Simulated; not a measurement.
# Graphene/graphane periodic stack (74 atoms): a short ab initio trajectory, part 2 of 2

Aim: follow graphene/graphane periodic stack (74 atoms) for a short time with forces from DFT, then look at structure and electrons in the last frame.

Kohn-Sham DFT, PBE+D4, PAW (set soft_2), plane waves.

So far. Step 2 (Dynamics started at 900 K): Over the second half of 36 fs the temperature averages 535 K, rising from about 467 to 572 K (means over the first and last quarter of that half). From first frame to last H has the largest mean square displacement, 0.030 Å² at the end; the farthest move is 0.39 Å. The mean temperature of 535 K lies well off the 900 K of the input, so the thermostat hasn't yet brought the run to equilibrium. The run spans 0.04 ps, too short for its means to be equilibrium values.

**4. Single point at the last frame**

The last frame is solved again with fuller output, to read the electronic structure of a thermally displaced geometry.

The input, input.yaml:

```yaml
crystal:
  lattice:
    - [8.8342, 0.0, 0.0]
    - [-4.4171, 7.65064, 0.0]
    - [0.0, 0.0, 8.34]
  atoms:
    - { symbol: C, position: [0.25745, 0.90241, 0.98931] }
    - { symbol: C, position: [0.20973, 0.72387, 0.9908] }
    - { symbol: C, position: [0.34284, 0.66881, 0.98837] }
    - { symbol: C, position: [0.28367, 0.4903, 0.99257] }
    [... 64 atom lines left out ...]
    - { symbol: H, position: [0.96176, 0.09589, 0.65216] }
    - { symbol: H, position: [0.93648, 0.9113, 0.34852] }
    - { symbol: C, position: [0.93123, 0.57698, 0.53056] }
    - { symbol: C, position: [0.92053, 0.40527, 0.47346] }
    - { symbol: H, position: [0.93032, 0.57344, 0.65467] }
    - { symbol: H, position: [0.92691, 0.41543, 0.34705] }
kpoints:
  mp_grid: { grid: [2, 2, 2] }
hamiltonian:
  xc: pbe
  dispersion: d4
scf:
  occupations: { method: gaussian, width: 0.05 }
output:
  forces: true
  stress: true
  populations: true
  dos:
    method: { smearing: { sigma: 0.15 } }
    de: 0.1
    projected:
      site_lists:
        C: [C]
        H: [H]
        layer_1: [0, 1, 2, 3, 4, 5, 6, 7, 8, 9, 10, 11, 12, 13, 14, 15, 16, 17, 18, 19, 20, 21, 22, 23, 24, 25]
        layer_2: [26, 27, 28, 29, 30, 31, 32, 33, 34, 35, 36, 37, 38, 39, 40, 41, 42, 43, 44, 45, 46, 47, 48, 49, 50, 51, 52, 53, 54, 55, 56, 57, 58, 59, 60, 61, 62, 63, 64, 65, 66, 67, 68, 69, 70, 71, 72, 73]
  eigenvalues: true
  write_density: true
  write_potential: true
  volumetric_format: npy
  elf: true
```

Run with:

```sh
$ dft run input.yaml --threads 4 --pin off --max-ram 8192MiB --backend cpu --events-out ev --progress --plain --runs-dir out
```

Numbers of over 12 decimals in the logs are rounded to 6 here.

The log of the run:

```text
[...]
Crystal: 74 atoms, lattice volume = 563.678 Å³
Basis set: ecut = 420 eV, 11037 PW (Γ), exchange–correlation on 120×120×120 points (8 copies of the dense FFT grid, shifted against one another)
Bands: 186, of which v1, the nominal top of the filled ones, is band 112 counted from 1 (111 counted from 0)
Symmetry: 1 space group operations
[...]
k-points: 8
[...]
SCF iter   1: F=—  HF=-12935.853333 eV  |F-HF|=—  |Δ(HF+E_count)|=         —  Δρ=6.12e-3  dr2=1.26e0  ethr=1.77e-3  ⟨swp⟩=6.0  Hψ=6759  notcnv=0  defer=287
[...]
SCF iter   9: F=-12935.262338 eV  HF=-12935.262338 eV  |F-HF|=2.63e-8  |Δ(HF+E_count)|=   1.94e-7  Δρ=1.77e-6  dr2=1.71e-8  ethr=4.46e-11  ⟨swp⟩=22.8  Hψ=13832  notcnv=0
SCF 1 converged in 9 iterations: F = -12935.262338 eV  dr2 = 1.71e-8
[...]
SCF converged after 9 iterations
Free energy (F): -12935.262338 eV
[...]
Internal energy: -12935.262338 eV  (E = F + TS)
E sigma→0 (E₀):  -12935.262338 eV
Fermi energy:    5.431298 eV
[...]
--- Forces (eV/Å), atoms counted from 1 ---
  atom   1  C      0.12496170    -1.44775764     0.98228475
  atom   2  C      0.65599769    -1.08807111    -0.83938753
  atom   3  C     -3.14061821     1.12501119    -0.31388418
  atom   4  C      2.70043719     0.35940993     0.02706339
  atom   5  C      2.15888069     0.23536017     1.75304597
  atom   6  C      0.57397976     0.87563223     0.80570245
  atom   7  C      1.41480412    -0.69340618    -0.19252322
  atom   8  C     -1.30911523    -1.39387231    -0.07751880
  atom   9  C     -1.21039231    -1.21754802    -0.55244915
  atom  10  C      0.00274904     1.14330800    -0.37521421
  atom  11  C     -2.60862533    -0.68887876    -0.82071161
  atom  12  C      0.54985329     1.33997102     1.29485080
  atom  13  C      1.95931222     0.64000710     0.41042462
  atom  14  C      0.27928058     1.28350185     0.29400767
[...]
atom  73  H      0.28949056     0.28443597     2.59370879
  atom  74  H     -0.29672722    -0.22544027    -1.84848501
  max |Σ_I F_I| component: 6.09e-5 eV/Å
--- Stress (GPa, compression-positive) ---
        0.653286       0.050117      -0.030540
        0.050116       1.200969       0.841878
       -0.030539       0.841878       1.626795
  P = ⅓ Tr σ = 1.1603 GPa (11.603 kbar)
--- Band table (eV; the first three rows and the last of 8) ---
[...]
--- Löwdin populations: 74 sites ---
  site symbol       q [e]
     0      C      3.9622
     1      C      3.9711
     2      C      3.9657
[...]
73      H      0.8418
  spilling = 0.008040 (of n_electrons = 224.000000)
```

Wall time 44 s (4 threads of Arm Neoverse V1, shared host); peak memory 2.5 GiB; 2.9 min of CPU time.

The run gave:

| Property | Result |
| --- | --- |
| free energy | -12935.2623 eV |
| free energy per atom | -174.8008 eV/atom |
| SCF cycles | 9 |
| pressure | 1.16 GPa |
| r.m.s. force component | 1.449 eV/Å |
| longest force | 5.767 eV/Å |
| Fermi energy | 5.431 eV |
| spilling of the projection | 0.00804 |

Neighbours are counted within 1.98 Å (C-C), 1.39 Å (C-H), the cutoffs taken from the dynamics.

Length of the force by element and coordination:

```tsv
element	coordination	atoms	mean length of the force (eV/Å)	spread	least	most
C	all	50	2.68	1.16	1.06	5.77
C	3	26	2.44	1.04	1.20	5.77
C	4	24	2.93	1.23	1.06	5.55
H	all	24	1.17	0.564	0.248	2.63
```

Löwdin charges by element and coordination (they lack the spilled electrons, 0.024 e an atom on average):

```tsv
element	coordination	atoms	mean charge (e)	spread	least	most
C	all	50	-0.0318	0.0717	-0.134	0.0433
C	3	26	0.0365	0.0033	0.0289	0.0433
C	4	24	-0.106	0.0124	-0.134	-0.0857
H	all	24	0.141	0.0164	0.105	0.172
```

By region:

```tsv
region	atoms	mean length of the force (eV/Å)
layer 1	26	2.44
layer 2	48	2.05
```

Density of states as counts of states in windows of 1 eV (from the Fermi level), total and the larger projections:

```tsv
from (eV)	to (eV)	total	C p	layer 2	layer 1	H s	C s
-10	-9	15.8	8.5	13.1	2.5	2.9	4.2
-9	-8	10.7	9.3	1.4	9.2	0.2	1.1
-8	-7	16.3	14.2	6.8	9.4	1.1	0.8
-7	-6	22.6	20.1	11.5	10.9	1.6	0.7
-6	-5	16.7	14.9	8.9	7.7	0.8	0.9
-5	-4	24.8	21.5	15.6	9.1	2.9	0.3
-4	-3	19.1	14.3	14.8	4.2	4.5	0.3
-3	-2	14.6	11.9	9.4	5.1	2.3	0.3
-2	-1	5.1	5.0	3.0	2.1	0.1	0.1
-1	0	0.8	0.8	0.8	0.0	0.0	0.0
0	1	3.5	3.4	0.0	3.4	0.0	0.0
1	2	4.0	3.8	0.0	3.8	0.0	0.0
2	3	3.1	2.8	0.1	2.8	0.1	0.0
3	4	6.9	5.1	1.0	5.0	0.8	0.1
4	5	6.2	2.0	3.1	1.0	1.6	0.5
```

Between -21 and -10 eV lie 77 more states.

The levels nearest the highest filled one (over half full), pooled over k-points and spins:

```tsv
level less the highest filled one (eV)	occupation
-0.714	2
-0.711	2
-0.184	2
-0.182	2
-2.0e-4	2
0	2
1.50	0
1.50	0
1.51	0
1.52	0
1.58	0
1.60	0
```

Planar average of the electrostatic potential energy along the normal, with the Fermi level as zero, after a running mean with a triangular window 4 Å wide at its base:

```tsv
height (Å)	potential energy (eV)
0.0	-9.61
0.3	-8.94
0.4	-8.27
0.7	-6.59
1.0	-4.76
1.1	-3.84
1.4	-2.08
1.7	-0.61
1.8	-0.09
2.1	0.31
2.4	-0.26
2.6	-1.54
2.8	-2.32
3.1	-3.91
3.3	-5.48
3.5	-6.23
3.8	-7.54
4.0	-8.31
4.2	-8.40
4.4	-7.96
4.7	-6.85
4.9	-6.14
5.1	-4.61
5.4	-3.03
5.6	-2.24
5.8	-0.82
6.1	0.03
6.4	-0.04
6.5	-0.43
6.8	-1.72
7.1	-3.41
7.2	-4.31
7.5	-6.14
7.8	-7.88
7.9	-8.62
8.2	-9.54
```

ELF in the ca plane at fractional y = 0.267, with atoms of C and H within 0.2 Å of it. It is the smooth field of the valence electrons, not physical close to the nuclei.

Values in units of 1e-1, 13 rows by 16 columns, each cell a mean:
```
1.0 0.6 0.2 0.1 0.5 0.7 0.5 0.8 0.9 0.4 0.2 0.2 0.1 0.2 0.6 1.0
4.4 3.8 1.8 0.2 0.2 0.4 1.0 3.3 4.2 2.7 3.1 2.9 0.4 0.6 2.9 4.5
2.8 6.1 4.2 0.5 0.1 0.3 1.9 5.8 3.8 6.7 9.6 9.5 2.9 1.2 5.3 4.7
7.2 6.2 2.7 0.3 2.1 3.0 3.4 7.2 6.1 6.9 9.2 9.0 2.4 1.4 5.7 7.5
6.8 5.5 1.7 1.5 8.8 9.7 7.8 4.9 6.6 3.2 1.6 1.3 0.3 2.3 6.2 6.8
8.6 7.0 2.5 1.2 8.2 9.5 7.4 4.5 6.2 2.6 0.5 0.3 0.2 2.1 6.6 8.5
7.0 6.5 3.0 0.3 1.4 2.4 2.0 3.0 2.9 1.2 0.7 0.5 0.2 1.2 4.7 6.7
5.7 6.8 4.1 0.4 0.1 0.2 0.4 1.3 1.5 0.8 0.6 0.3 0.1 1.4 5.4 6.5
3.2 5.9 3.9 0.4 0.2 0.4 2.1 5.6 4.9 6.2 7.8 6.2 0.8 1.3 5.1 4.9
4.1 3.2 1.3 0.1 0.1 0.4 3.1 5.8 3.3 8.1 9.9 9.4 2.1 0.3 1.8 3.5
2.9 2.0 0.6 0.2 3.1 5.1 5.8 7.9 7.9 4.7 4.8 3.8 0.5 0.4 1.7 2.8
8.3 6.3 2.0 1.1 8.5 9.9 8.5 2.7 5.3 3.2 0.4 0.2 0.1 1.9 6.1 8.3
6.6 4.7 1.4 0.7 6.8 8.8 6.2 4.4 5.2 2.1 0.5 0.3 0.1 1.2 4.3 6.5
```
Columns run along c (8.3 Å), rows up along a (8.8 Å). Atoms in or near the plane, at fractional coordinates: C at (0.01, 0.36), C at (0.01, 0.80), C at (0.51, 0.27), H at (0.65, 0.26), C at (0.47, 0.10), H at (0.34, 0.07), C at (0.53, 0.76), H at (0.66, 0.76), C at (0.46, 0.59), H at (0.32, 0.61).

Electrostatic potential energy in the ca plane at fractional y = 0.267, with atoms of C and H within 0.2 Å of it. With pseudopotentials it is smooth inside the atoms' cores, unlike the true potential.

Ten even steps from '_' (-52 eV) to '@' (9 eV), each cell a mean:
```
@@@@@@@@@@@@@@@@@@@@@@@@@@@@@@@@@@@@@@@@@@@@@@
@@@@@@@@@@@@@@@@@@@@@@@@@@@@@@@@@@@@@@@@@@@@@@
%%%%@@@@@@@@@@@@@@@@@@@@@@@@@@@@@@@@@@@@@@@@%%
--++%%@@@@@@@@@@@@@@@@##**%%@@@@@@@@@@@@@@%%==
__::##@@@@@@@@@@@@@@##::__==##**%%@@@@@@@@##..
__--%%@@@@@@@@@@@@@@##..__::++::**@@@@@@@@##::
**##@@@@@@@@@@@@@@@@%%++--**%%##%%@@@@@@@@%%##
**%%@@@@@@@@@@@@@@%%****%%@@@@@@@@@@@@@@@@%%**
==##@@@@@@@@%%--++++__..##@@@@@@@@@@@@@@@@##--
++%%@@@@@@@@%%--++==____**@@@@@@@@@@@@@@@@%%**
++##@@@@@@@@@@%%%%##====%%@@@@@@@@@@@@@@@@%%**
--**@@@@@@@@@@@@@@@@%%%%@@@@@@@@@@@@@@@@@@%%++
**##@@@@@@@@@@@@@@@@@@@@@@@@@@@@@@@@@@@@@@%%##
--**%%@@@@@@@@@@@@@@@@@@@@@@@@@@@@@@@@@@@@%%++
__::##@@@@@@@@@@@@@@@@@@@@@@@@@@@@@@@@@@@@##..
__::##@@@@@@@@@@@@@@%%**++%%@@@@@@@@@@@@@@##..
==**%%@@@@@@@@@@@@@@**____==****@@@@@@@@@@%%**
%%%%@@@@@@@@@@@@@@@@**____====--%%@@@@@@@@@@%%
@@@@@@@@@@@@@@@@@@@@%%++++##%%%%@@@@@@@@@@@@@@
%%@@@@@@@@@@@@@@@@%%****##@@@@@@@@@@@@@@@@@@%%
##%%@@@@@@@@@@%%%%**..__++@@@@@@@@@@@@@@@@%%##
**%%@@@@@@@@@@==--==____==%%@@@@@@@@@@@@@@%%**
##%%@@@@@@@@@@++++##====##@@@@@@@@@@@@@@@@%%##
%%@@@@@@@@@@@@@@@@@@%%%%@@@@@@@@@@@@@@@@@@@@%%
```
Columns run along c (8.3 Å; values clipped at the 3rd and 97th percentile), rows up along a (8.8 Å). Atoms in or near the plane, at fractional coordinates: C at (0.01, 0.36), C at (0.01, 0.80), C at (0.51, 0.27), H at (0.65, 0.26), C at (0.47, 0.10), H at (0.34, 0.07), C at (0.53, 0.76), H at (0.66, 0.76), C at (0.46, 0.59), H at (0.32, 0.61).

Mean Löwdin charges: C -0.03, H +0.14 e (they miss 0.80 % of the electrons, so they add up to more than the cell's charge). Charges this small depend on the projection, at times even in sign.

A closer look about C24, which bears the longest force: 10 atoms, nearest first, numbered in the order of the input, with positions taken from that point.

```tsv
atom	x	y	z	distance (Å)	bonds	Löwdin charge (e)	Fx	Fy	Fz (eV/Å)
C24	0.00	0.00	0.00	0.00	3	0.04	0.73	-5.72	0.12
C23	-0.36	1.27	-0.08	1.33	3	0.04	0.31	4.17	0.88
C25	1.37	-0.44	-0.02	1.44	3	0.04	-1.32	-1.57	0.41
C21	-1.01	-1.04	0.10	1.45	3	0.04	-1.22	0.31	-0.82
C20	-1.71	1.65	0.03	2.38	3	0.04	-0.17	2.38	0.26
C2	0.67	2.30	-0.02	2.39	3	0.03	0.66	-1.09	-0.84
C4	2.35	0.51	-0.01	2.41	3	0.03	2.70	0.36	0.03
C18	-2.39	-0.71	-0.06	2.49	3	0.03	-0.26	0.97	1.96
C26	1.72	-1.84	0.01	2.52	3	0.04	-4.19	0.92	0.60
C22	-0.75	-2.43	0.18	2.55	3	0.03	0.92	-0.70	-2.02
```

The column of bonds counts only the pairs C-C within 1.98 Å, C-H within 1.39 Å; other neighbours, such as metal atoms beside each other in a compound, aren't counted, and periodic images can show an atom twice.

**5. With basis.ecutrho_ratio = 4**

Changed here: basis.ecutrho_ratio = 4.

input.yaml: that of step 4 with these lines changed.

```diff
@@ -17,5 +17,5 @@
   stress: true
-  populations: true
+  populations: intrinsic
   dos:
-    method: { smearing: { sigma: 0.15 } }
+    method: { smearing: { sigma: 0.08 } }
     de: 0.1
@@ -28,5 +28,3 @@
   eigenvalues: true
-  write_density: true
-  write_potential: true
-  volumetric_format: npy
-  elf: true
+basis:
+  ecutrho_ratio: 4
```

The log of the run:

```text
[...]
Crystal: 74 atoms, lattice volume = 563.678 Å³
Basis set: ecut = 420 eV, 11037 PW (Γ), exchange–correlation on 120×120×120 points (8 copies of the dense FFT grid, shifted against one another)
Bands: 186, of which v1, the nominal top of the filled ones, is band 112 counted from 1 (111 counted from 0)
Symmetry: 1 space group operations
[...]
k-points: 8
[...]
SCF iter   1: F=—  HF=-12935.853333 eV  |F-HF|=—  |Δ(HF+E_count)|=         —  Δρ=6.12e-3  dr2=1.26e0  ethr=1.77e-3  ⟨swp⟩=6.0  Hψ=6759  notcnv=0  defer=287
[...]
SCF iter   9: F=-12935.262338 eV  HF=-12935.262338 eV  |F-HF|=2.64e-8  |Δ(HF+E_count)|=   1.94e-7  Δρ=1.77e-6  dr2=1.71e-8  ethr=4.46e-11  ⟨swp⟩=18.6  Hψ=10307  notcnv=0
SCF 1 converged in 9 iterations: F = -12935.262338 eV  dr2 = 1.71e-8
[...]
SCF converged after 9 iterations
Free energy (F): -12935.262338 eV
[...]
Internal energy: -12935.262338 eV  (E = F + TS)
E sigma→0 (E₀):  -12935.262338 eV
Fermi energy:    5.431298 eV
[...]
--- Forces (eV/Å), atoms counted from 1 ---
  atom   1  C      0.12496158    -1.44775783     0.98228481
  atom   2  C      0.65599736    -1.08807101    -0.83938754
  atom   3  C     -3.14061853     1.12501093    -0.31388409
  atom   4  C      2.70043769     0.35940999     0.02706347
  atom   5  C      2.15888040     0.23536027     1.75304600
  atom   6  C      0.57398013     0.87563225     0.80570247
  atom   7  C      1.41480382    -0.69340625    -0.19252328
  atom   8  C     -1.30911539    -1.39387248    -0.07751878
  atom   9  C     -1.21039236    -1.21754823    -0.55244910
  atom  10  C      0.00274908     1.14330803    -0.37521415
  atom  11  C     -2.60862502    -0.68887869    -0.82071161
  atom  12  C      0.54985347     1.33997093     1.29485086
  atom  13  C      1.95931252     0.64000726     0.41042458
  atom  14  C      0.27928062     1.28350156     0.29400776
[...]
atom  73  H      0.28949063     0.28443598     2.59370870
  atom  74  H     -0.29672720    -0.22544023    -1.84848481
  max |Σ_I F_I| component: 5.88e-5 eV/Å
--- Stress (GPa, compression-positive) ---
        0.653284       0.050118      -0.030540
        0.050117       1.200967       0.841878
       -0.030539       0.841878       1.626797
  P = ⅓ Tr σ = 1.1603 GPa (11.603 kbar)
--- Band table (eV; the first three rows and the last of 8) ---
[...]
--- intrinsic populations: 74 sites ---
  site symbol       q [e]
     0      C      4.0002
     1      C      4.0026
     2      C      4.0003
[...]
73      H      0.8514
  spilling = -0.000000 (of n_electrons = 224.000000)
```

The job ended after 41 s (4 threads; peak memory 2.5 GiB; 2.7 min of CPU time).

Geometry and reference: those of the single point at the last frame.

Forces differ from those of the single point at the last frame by 0 meV/Å r.m.s., 0 % of their size. The change had no effect here: energy, forces and cycles are those of the reference.

**6. Summary of results**

```yaml
mean_temperature_second_half: 535.3 K
temperature_swing_second_half: 55.59 K
free_energy_per_atom: -174.8008 eV/atom
density: 1.84 g/cm³
pressure: 1.16 GPa
r_m_s_force_component: 1.449 eV/Å
wall_time_of_the_3_dft_runs: 6.7 min
```

**Reading.** Over the second half of 36 fs the temperature averages 535 K, rising from about 467 to 572 K (means over the first and last quarter of that half). The mean temperature of 535 K lies well off the 900 K of the input, so the thermostat hasn't yet brought the run to equilibrium. The run spans 0.04 ps, too short for its means to be equilibrium values. Counting bonds as in the table, 52 % of C atoms have 3 and all H atoms have 1 bonded neighbour. No gap is quoted: the bands of a honeycomb sheet meet or nearly meet at one point of the zone, so the spacing of levels depends on whether the mesh holds it and on how the neighbours disturb the sheet.

What to keep in mind: The dynamics ran on a 1×1×1 mesh and the single point on 2×2×2, so their forces and energies differ by that too. The pressure of a single frame lacks the kinetic term, about 0.97 GPa here.

[Logs are printed without paths, hosts, clocks, repeated set-up lines and the standing remarks that a program may print on its own settings, such as how far it seeks lower states.]

[Hosts, paths, dates, database ids (printed as entryN), source tags and the programs' standing remarks are cut or masked in the printed files.]
